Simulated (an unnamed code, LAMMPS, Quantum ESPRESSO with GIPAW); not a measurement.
# From local structure to NMR parameters in Al8Ba4O16

The model is an aluminate glass of 28 atoms, Al8Ba4O16, relaxed by DFT.

```xyz
28
Lattice="7.5786 -0.2131 -0.2974 -0.2131 7.4933 0.3433 -0.2974 0.3433 7.4883" Properties=species:S:1:pos:R:3 pbc="T T T"
Al    6.5165    6.8332    3.6916
Al    2.0544    3.0784    6.1138
Al    0.5534    7.6289    1.5912
Al    3.8958    5.6605    5.2474
Al    3.0223    2.0504    1.6110
Al    3.1280    0.3560    6.9414
Al    5.9754    1.5903    1.1692
Al    1.9534    0.3148    4.1532
Ba    5.4100    2.4090    4.7845
Ba    7.3420    5.1977    6.6402
Ba    1.0834    4.1856    2.9829
Ba    4.6645    5.1050    1.6590
O     0.1954    7.3292    5.1550
O    -0.3012    6.3475    2.5154
O     2.1056    2.9083    0.3760
O     3.6738    3.1105    2.8002
O     4.0431    6.6449    6.7235
O     2.7218    6.3931    4.1675
O     5.4797    5.5650    4.4049
O     3.4957    4.0182    5.7135
O     5.9801    0.8428    2.8092
O     4.2387    1.1181    0.6360
O     7.0739    0.7410    0.0949
O     0.5572    3.5761    5.3235
O     1.8120    6.8150    0.6249
O     1.7423    1.0885    2.5043
O     2.6260    1.3777    5.5230
O     6.3437    3.3150    1.1389
```

Atoms are numbered through the whole cell, in this order.

| atom | surroundings | further | mean bond (Å) | bridge angle (°) |
| --- | --- | --- | --- | --- |
| Al1 | Al[4] | next 4 Al | 1.772 | 122 |
| Al2 | Al[4] | next 4 Al (an anion bridges three) | 1.799 | 131 |
| Al3 | Al[4] | next 5 Al (an anion bridges three) | 1.793 | 117 |
| Al4 | Al[4] | next 4 Al | 1.771 | 131 |
| Al5 | Al[4] | next 5 Al (an anion bridges three) | 1.783 | 125 |
| Al6 | Al[4] | next 6 Al (an anion bridges three) | 1.785 | 128 |
| Al7 | Al[4] | next 4 Al (an anion bridges three) | 1.800 | 121 |
| Al8 | Al[4] | next 6 Al (an anion bridges three) | 1.798 | 121 |
| Ba9 | Ba[7] | - | 2.929 | - |
| Ba10 | Ba[7] | - | 2.883 | - |
| Ba11 | Ba[7] | - | 2.862 | - |
| Ba12 | Ba[5] | - | 2.700 | - |
| O13 | bridging Al-O-Al | near 1 Ba | 1.742 | 116 |
| O14 | bridging Al-O-Al | near 3 Ba | 1.798 | 110 |
| O15 | bridging Al-O-Al | near 2 Ba | 1.769 | 125 |
| O16 | non-bridging Al-O | near 3 Ba | 1.721 | - |
| O17 | bridging Al-O-Al | near 1 Ba | 1.762 | 127 |
| O18 | bridging Al-O-Al | near 1 Ba | 1.754 | 127 |
| O19 | bridging Al-O-Al | near 3 Ba | 1.792 | 131 |
| O20 | bridging Al-O-Al | near 1 Ba | 1.760 | 138 |
| O21 | bridging Al-O-Al | near 1 Ba | 1.783 | 129 |
| O22 | O on 3 (AlAlAl) | - | 1.835 | - |
| O23 | bridging Al-O-Al | near 1 Ba | 1.746 | 113 |
| O24 | non-bridging Al-O | near 3 Ba | 1.765 | - |
| O25 | bridging Al-O-Al | near 1 Ba | 1.776 | 129 |
| O26 | O on 3 (AlAlAl) | near 1 Ba | 1.840 | - |
| O27 | O on 3 (AlAlAl) | near 1 Ba | 1.856 | - |
| O28 | non-bridging Al-O | near 3 Ba | 1.764 | - |

Estimate the calculated NMR parameters of the sites listed (PBE; shieldings by GIPAW, field gradients by a separate PAW run).

Shifts follow from reference lines fitted to measured solids with this functional and these files. 27Al: δ = (560.1 − σ) / 0.902, zero at aqueous Al3+, fitted to 7 measured sites in Al2O3, Al2PO4(OH)3, Al2SiO5, AlOOH, AlPO4 and Na2Al2B2O7, with a scatter of 4.0 ppm (standard error over the points kept). Those crystals were relaxed in atoms and cell by the unnamed code on the PAW set used for this model (soft_1). The σ that goes into the line is σ_iso plus the shape term of a spherical sample, 8.5 ppm here. Of the shifts, all of 27Al (fitted from 12.6 to 70.3 ppm) lie beyond the fitted range, where the error can exceed the scatter.

σ_iso holds no macroscopic shape term. C_Q is for 137Ba, 17O and 27Al.

| atom | σ_iso (ppm) | span (ppm) | δ_iso (ppm) | C_Q (MHz) | η_Q |
| --- | --- | --- | --- | --- | --- |
| Al1 | 469.9 | 28.5 | 90.5 | 5.03 | 0.86 |
| Al2 | 479.2 | 48.0 | 80.1 | 8.26 | 0.53 |
| Al3 | 474.0 | 67.8 | 86.0 | -8.91 | 0.60 |
| Al4 | 478.6 | 19.5 | 80.8 | -3.40 | 0.20 |
| Al5 | 467.8 | 61.7 | 92.9 | -9.05 | 0.22 |
| Al6 | 474.6 | 45.6 | 85.2 | -5.91 | 0.63 |
| Al7 | 480.6 | 57.2 | 78.6 | 9.53 | 0.52 |
| Al8 | 479.9 | 41.2 | 79.4 | -7.74 | 0.34 |
| Ba9 | 5143 | 363 | - | 91.6 | 0.85 |
| Ba10 | 4961 | 337 | - | 75.7 | 0.82 |
| Ba11 | 4847 | 520 | - | 55.9 | 0.93 |
| Ba12 | 4910 | 501 | - | -77.3 | 0.24 |
| O13 | 145.7 | 68.1 | - | -1.68 | 0.90 |
| O14 | 101.3 | 82.0 | - | 2.16 | 0.89 |
| O15 | 157.2 | 26.3 | - | 2.65 | 0.42 |
| O16 | -25.5 | 210.2 | - | 1.26 | 0.69 |
| O17 | 149.4 | 81.4 | - | -2.29 | 0.48 |
| O18 | 179.9 | 28.9 | - | -1.86 | 0.96 |
| O19 | 155.5 | 57.8 | - | -1.91 | 0.54 |
| O20 | 146.8 | 71.7 | - | -2.42 | 0.75 |
| O21 | 114.8 | 135.1 | - | -2.67 | 0.27 |
| O22 | 191.6 | 42.1 | - | 3.15 | 0.48 |
| O23 | 186.0 | 44.6 | - | 2.66 | 0.65 |
| O24 | -68.9 | 255.2 | - | -2.07 | 0.57 |
| O25 | 152.6 | 84.2 | - | 2.30 | 0.98 |
| O26 | 187.7 | 43.2 | - | 2.99 | 0.46 |
| O27 | 192.6 | 22.7 | - | 3.32 | 0.46 |
| O28 | -22.1 | 146.1 | - | 1.94 | 0.53 |

Non-bridging oxygens have smaller couplings than bridging ones (mean P_Q 1.9 against 2.4 MHz), as their bonds to the modifiers are more ionic. A cell this small, quenched at 50 K/ps, samples local units but gives no reliable shares of them. Strain and the lack of motion tend to raise the couplings of tetrahedral and modifier sites above measured ones. Non-bridging oxygen on aluminium is rare in real glasses unless modifiers are in large excess, and a fast quench makes more of it. In tests on four oxide crystals this set-up gave field gradients 4 to 9 % above those of a second PAW code at oxygen, and 6 % below at Al in corundum. Spin-orbit coupling is missing, which matters for the heavy atoms and their light neighbours. Semilocal functionals place the empty d states of Ba too low, which deshields neighbouring O and F too much. The k mesh (2×2×2, shifted) is coarse and was not converged for this cell.

Measured cost of this study's runs, whether or not they are used above (PBE, BaAl2O4, 28 atoms, k-mesh 2×2×2), on shared hosts:

| program | run | cutoff | hardware | wall time |
| --- | --- | --- | --- | --- |
| unnamed code | SCF and fields at the nuclei | 420 eV | 4 threads of Intel Xeon 6975P-C (Granite Rapids) | 5.5 s |

Each time is that of one step. Some steps read the files of earlier runs, which need not all be listed here.

[Logs are printed without paths, hosts, clocks, repeated set-up lines and the standing remarks that a program may print on its own settings, such as how far it seeks lower states.]

[Hosts, paths, dates, database ids (printed as entryN), source tags and the programs' standing remarks are cut or masked in the printed files.]

[Where a shifted k mesh is named, it is that of the shielding runs; field gradients and relaxations by the unnamed code can have run on the unshifted mesh.]

[This study's Quantum ESPRESSO runs used a patched development version (8.0dev).]
